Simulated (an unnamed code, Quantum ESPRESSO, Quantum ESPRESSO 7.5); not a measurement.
## Band edges of Ta2CS2 MXene, 1 layer under strain

How do the band edges of Ta2CS2 MXene, 1 layer move against the vacuum when the sheet is stretched?

Program: Quantum ESPRESSO 7.5. Level of theory: plane-wave DFT, PBE, GBRV ultrasoft pseudopotentials (geometry by the unnamed code with PAW datasets; geometry under PBE). Results are calculated unless marked as measured.

This is a report of a sequence of runs, with most program output left out.

**1. The structure**

The cell holds 5 atoms: 2 S, 2 Ta and 1 C. Cell: a = 3.226 Å, b = 3.226 Å, c = 21.116 Å, α = 90.0°, β = 90.0°, γ = 120.0°. It derives from Ta2CS2. Vacuum lies along c.

**2. Geometry from the unnamed code**

The geometry comes first, from a plane-wave PAW code, so that the later runs on this slab share one structure.

input.yaml

```yaml
crystal:
  lattice:
    - [3.22608, 0.0, 0.0]
    - [-1.61304, 2.7938672346, 0.0]
    - [0.0, 0.0, 21.1163980758]
  atoms:
    - { symbol: S, position: [0.3333333333, 0.6666666667, 0.3551742098] }
    - { symbol: Ta, position: [0.6666666667, 0.3333333333, 0.4397186389] }
    - { symbol: C, position: [0.0, 0.0, 0.5] }
    - { symbol: Ta, position: [0.3333333333, 0.6666666667, 0.5602813611] }
    - { symbol: S, position: [0.6666666667, 0.3333333333, 0.6448257902] }
kpoints:
  mp_grid: { grid: [12, 12, 1] }
hamiltonian:
  xc: pbe
scf:
  occupations: { method: fermi_dirac, width: 0.05 }
  convergence: { dr2_threshold: 1.0e-08 }
efield:
  axis: 3
  dipole_correction: true
  ramp_position: 0.97
  ramp_width: 0.04
relax:
  f_tol: 0.01
  cell: { fix: [c, alpha, beta] }
output:
  write_potential: true
  write_density: true
  volumetric_format: npy
```

Started as:

```sh
$ dft run input.yaml --threads 4 --pin off --max-ram 8192MiB --backend cpu --events-out ev --progress --plain --runs-dir out
```

The job ended after 10 s (4 threads of Arm Neoverse V2, shared host; peak memory 0.51 GiB).

Relaxation path:

```
step  energy less that of the first step (eV)  largest force component (eV/Å)  pressure (GPa)  volume (Å³)
   1                                   0.0000                          1.8197           -3.64       190.33
   2                                  -0.4116                          0.2240            0.58       192.13
   3                                  -0.4432                          0.3531           -0.02       198.58
   4                                  -0.4489                          0.0317            0.01       197.47
   5                                  -0.4489                          0.0017            0.00       197.49
  6*                                  -0.4511                          0.0013            0.02       197.49
```

Relaxation steps marked * repeat the geometry before them on a plane-wave basis chosen anew for their cell, so energy and pressure can jump there.

Forces are held to the 6 operations that the run works with; a distortion that breaks them can't arise in this run.

| cell as run | before | after | change |
| --- | --- | --- | --- |
| a (Å) | 3.226 | 3.286 | +1.9 % |
| b (Å) | 3.226 | 3.286 | +1.9 % |

The atoms that moved most (Å, along periodic axes as changes of fractional coordinates times the final cell, across vacuum about the mean position):

```csv
atom,dx,dy,dz,length
S1,0.000,0.000,0.249,0.249
S5,0.000,0.000,-0.249,0.249
Ta4,0.000,0.000,-0.087,0.087
Ta2,0.000,0.000,0.087,0.087
```

Final coordinates:

```xyz
5
Lattice="3.2862 0.0000 0.0000 -1.6431 2.8459 0.0000 0.0000 0.0000 21.1164" Properties=species:S:1:pos:R:3
S     0.0000    1.8973    7.7490
Ta    1.6431    0.9486    9.3720
C     0.0000    0.0000   10.5582
Ta    0.0000    1.8973   11.7444
S     1.6431    0.9486   13.3674
```

Numbers from this step:

| Property | Result |
| --- | --- |
| free energy | -21924.2906 eV |
| energy at zero smearing | -21924.2826 eV |
| smearing term TS | 0.01600 eV |
| Fermi energy | 2.027 eV |
| symmetry operations | 6 |
| work function of the upper face | 5.373 eV |
| work function of the lower face | 5.373 eV |
| dipole along the normal | 3.55e-6 e·Å |

**3. The script**

Under ESM bc1 levels count from the vacuum, or from the mean of the two vacuum levels where the sheet has a dipole, so band edges at unlike strains can be compared.

Level of this step: plane-wave DFT, PBE, GBRV ultrasoft pseudopotentials (Quantum ESPRESSO 7.5).

run.py

```python
import json
import numpy as np
from ase import Atoms
from ase.calculators.espresso import Espresso, EspressoProfile

profile = EspressoProfile(command='mpirun -n 4 pw.x -nk 4', pseudo_dir='../pseudo')
pseudopotentials = {'C': 'c_pbe_v1.2.uspp.F.UPF', 'S': 's_pbe_v1.4.uspp.F.UPF', 'Ta': 'ta_pbe_v1.uspp.F.UPF'}
system = {'ecutwfc': 40, 'ecutrho': 200, 'occupations': 'smearing', 'smearing': 'fd', 'degauss': 0.002}


def calculator(name, kpts, **extra):
    data = dict(control=dict(tprnfor=True, verbosity='high', disk_io='none'),
                system=system | extra,
                electrons=dict(conv_thr=1e-09, mixing_beta=0.4, mixing_mode='plain',
                               electron_maxstep=100))
    return Espresso(profile=profile, directory=name, pseudopotentials=pseudopotentials, kpts=kpts, input_data=data)


def centre(atoms):
    z = atoms.positions[:, 2]
    atoms.positions[:, 2] -= (z.max() + z.min()) / 2  # ESM wants the slab about z = 0
    return atoms

sheet = Atoms(
    ['S', 'Ta', 'C', 'Ta', 'S'],
    scaled_positions=[
        [0.3333333333, 0.6666666667, 0.3669655454],
        [0.6666666667, 0.3333333333, 0.4438276234],
        [0.0000000000, 0.0000000000, 0.5000000006],
        [0.3333333333, 0.6666666667, 0.5561723754],
        [0.6666666667, 0.3333333333, 0.6330344553]],
    cell=[
        [3.286212623082, 0.000000000000, 0.000000000000],
        [-1.643106311541, 2.845943613826, 0.000000000000],
        [0.000000000000, 0.000000000000, 21.116398075800]],
    pbc=True)

rows = []
for strain in [-0.03, -0.015, 0.0, 0.015, 0.03]:
    atoms = sheet.copy()
    atoms.set_cell(sheet.cell.array * [[1 + strain], [1 + strain], [1]], scale_atoms=True)
    atoms = centre(atoms)
    atoms.calc = calculator(f's{strain:+.3f}', (12, 12, 1), assume_isolated='esm', esm_bc='bc1', nbnd=25)
    energy = atoms.get_potential_energy()
    levels = np.array([atoms.calc.get_eigenvalues(kpt=i) for i in range(len(atoms.calc.get_ibz_k_points()))])
    top, bottom = levels[:, 20].max(), levels[:, 21].min()
    direct = (levels[:, 21] - levels[:, 20]).min()
    rows.append([strain, energy, top, bottom, direct])
    print(f'strain {strain:+.3f}: E = {energy:.5f} eV, valence top {top:.3f}, conduction bottom {bottom:.3f}, '
          f'gap {bottom - top:.3f}, least direct gap {direct:.3f} eV')

x, energy, top, bottom, direct = np.array(rows).T
area = np.linalg.norm(np.cross(*sheet.cell[:2]))
stiffness = np.polyfit(x, energy, 2)[0] / area * 16.0218  # C11 + C12, heights clamped
print(f'valence and conduction edges move by {np.polyfit(x, top, 1)[0]:.2f} and {np.polyfit(x, bottom, 1)[0]:.2f} eV per unit biaxial strain')
print(f'C11 + C12 with clamped heights: {stiffness:.1f} N/m')
json.dump(dict(rows=rows, stiffness=stiffness), open('result.json', 'w'))
```

Started as:

```sh
$ OMP_NUM_THREADS=1 python run.py
```

This step gave:

- biaxial stiffness: 364.3 N/m

Table of band edge from the vacuum level by biaxial strain:

```
biaxial strain (%)  valence top (eV)  conduction bottom (eV)
             -3.00             -4.33                   -5.43
             -1.50             -4.38                   -5.54
              0.00             -4.53                   -5.67
              1.50             -4.67                   -5.79
              3.00             -4.80                   -5.91
```

The gap by biaxial strain:

| biaxial strain (%) | on the mesh (eV) | least direct (eV) |
| --- | --- | --- |
| -3.00 | -1.1 | 0.101 |
| -1.50 | -1.15 | 0 |
| 0.00 | -1.14 | 0 |
| 1.50 | -1.13 | 0 |
| 3.00 | -1.11 | 0 |

The energy over the lowest by biaxial strain:

```csv
biaxial strain (%),energy over the lowest (meV)
-3.00,207
-1.50,50.4
0.00,0
1.50,45.1
3.00,176
```

**4. The script: PBE, PseudoDojo norm-conserving**

Level of this step: plane-wave DFT, PBE, PseudoDojo norm-conserving pseudopotentials (Quantum ESPRESSO 7.5).

run.py, as its differences from the input of step 3:

```diff
@@ -6,4 +6,4 @@
 profile = EspressoProfile(command='mpirun -n 4 pw.x -nk 4', pseudo_dir='../pseudo')
-pseudopotentials = {'C': 'c_pbe_v1.2.uspp.F.UPF', 'S': 's_pbe_v1.4.uspp.F.UPF', 'Ta': 'ta_pbe_v1.uspp.F.UPF'}
-system = {'ecutwfc': 40, 'ecutrho': 200, 'occupations': 'smearing', 'smearing': 'fd', 'degauss': 0.002}
+pseudopotentials = {'C': 'C.dojo-sr-pbe-0.4.1-standard.upf', 'S': 'S.dojo-sr-pbe-0.4.1-standard.upf', 'Ta': 'Ta.dojo-sr-pbe-0.4.1-standard.upf'}
+system = {'ecutwfc': 74, 'ecutrho': 296, 'occupations': 'smearing', 'smearing': 'fd', 'degauss': 0.002}
```

Started as:

```sh
$ OMP_NUM_THREADS=1 python run.py
```

Numbers from this step:

| Item | Value |
| --- | --- |
| biaxial stiffness | 362.9 N/m |

Table of band edge from the vacuum level by biaxial strain:

| biaxial strain (%) | valence top (eV) | conduction bottom (eV) |
| --- | --- | --- |
| -3.00 | -4.33 | -5.43 |
| -1.50 | -4.38 | -5.54 |
| 0.00 | -4.52 | -5.67 |
| 1.50 | -4.66 | -5.79 |
| 3.00 | -4.79 | -5.91 |

The gap by biaxial strain:

```
biaxial strain (%)  on the mesh (eV)  least direct (eV)
             -3.00             -1.10             0.0999
             -1.50             -1.16                  0
              0.00             -1.15                  0
              1.50             -1.13                  0
              3.00             -1.11                  0
```

Table of energy over the lowest by biaxial strain:

| biaxial strain (%) | energy over the lowest (meV) |
| --- | --- |
| -3.00 | 204 |
| -1.50 | 49.2 |
| 0.00 | 0 |
| 1.50 | 45.9 |
| 3.00 | 177 |

**5. Running the series, with ecutwcf = 40**

One more run, with a changed input.

Level of this step: plane-wave DFT, PBE, GBRV ultrasoft pseudopotentials (Quantum ESPRESSO 7.5).

run.py, as its differences from the input of step 3:

```diff
@@ -7,3 +7,3 @@
 pseudopotentials = {'C': 'c_pbe_v1.2.uspp.F.UPF', 'S': 's_pbe_v1.4.uspp.F.UPF', 'Ta': 'ta_pbe_v1.uspp.F.UPF'}
-system = {'ecutwfc': 40, 'ecutrho': 200, 'occupations': 'smearing', 'smearing': 'fd', 'degauss': 0.002}
+system = {'ecutwfc': 40, 'ecutrho': 200, 'occupations': 'smearing', 'smearing': 'fd', 'degauss': 0.002, 'ecutwcf': 40}
 
@@ -14,3 +14,3 @@
                 electrons=dict(conv_thr=1e-09, mixing_beta=0.4, mixing_mode='plain',
-                               electron_maxstep=100))
+                               electron_maxstep=60))
     return Espresso(profile=profile, directory=name, pseudopotentials=pseudopotentials, kpts=kpts, input_data=data)
@@ -38,3 +38,3 @@
 rows = []
-for strain in [-0.03, -0.015, 0.0, 0.015, 0.03]:
+for strain in [-0.03, -0.015, 0.0]:
     atoms = sheet.copy()
```

Started as:

```sh
$ OMP_NUM_THREADS=1 python run.py
```

The input was rejected at the start.

A key was misspelt on purpose.

The namelist reader stops at a key that the namelist doesn't hold; the line has to be put right or, where the proper key already stands in the input, deleted.

**6. By hand**

Under equal strain ε in the plane, E = A (C11 + C12) ε². From the points at ±1.5 %: d²E/dε² = (50.38 + 45.12 − 2 × 0.00) meV / 0.015² = 424 eV, and 424/(2 × 9.352 Å²) × 16.02 = 364 N/m.

**7. What came out**

```yaml
c11_c12_heights_clamped_pbe_gbrv_ultrasoft: 364 N/m
c11_c12_heights_clamped_pbe_pseudodojo_norm_conserving: 363 N/m
```

What this shows: The sheet's biaxial stiffness comes to 364 N/m (PBE, GBRV ultrasoft). The bands overlap at every strain: the sheet is a metal, and edges by band count are no gaps. Heights are clamped under strain, which makes a sheet with several atomic planes too stiff. Semilocal gaps are too small. Spin-orbit coupling is left out; depending on the atoms that carry the levels of interest, it can split and shift them by tenths of an eV to an eV or more.

[Logs are printed without paths, hosts, clocks, repeated set-up lines and the standing remarks that a program may print on its own settings, such as how far it seeks lower states.]

[Hosts, paths, dates, database ids (printed as entryN), source tags and the programs' standing remarks are cut or masked in the printed files.]

[Maps of the electrostatic potential energy from the unnamed code leave out the sawtooth potential of an applied field or a dipole correction, so their vacuum need not be flat; planar profiles and work functions include it.]
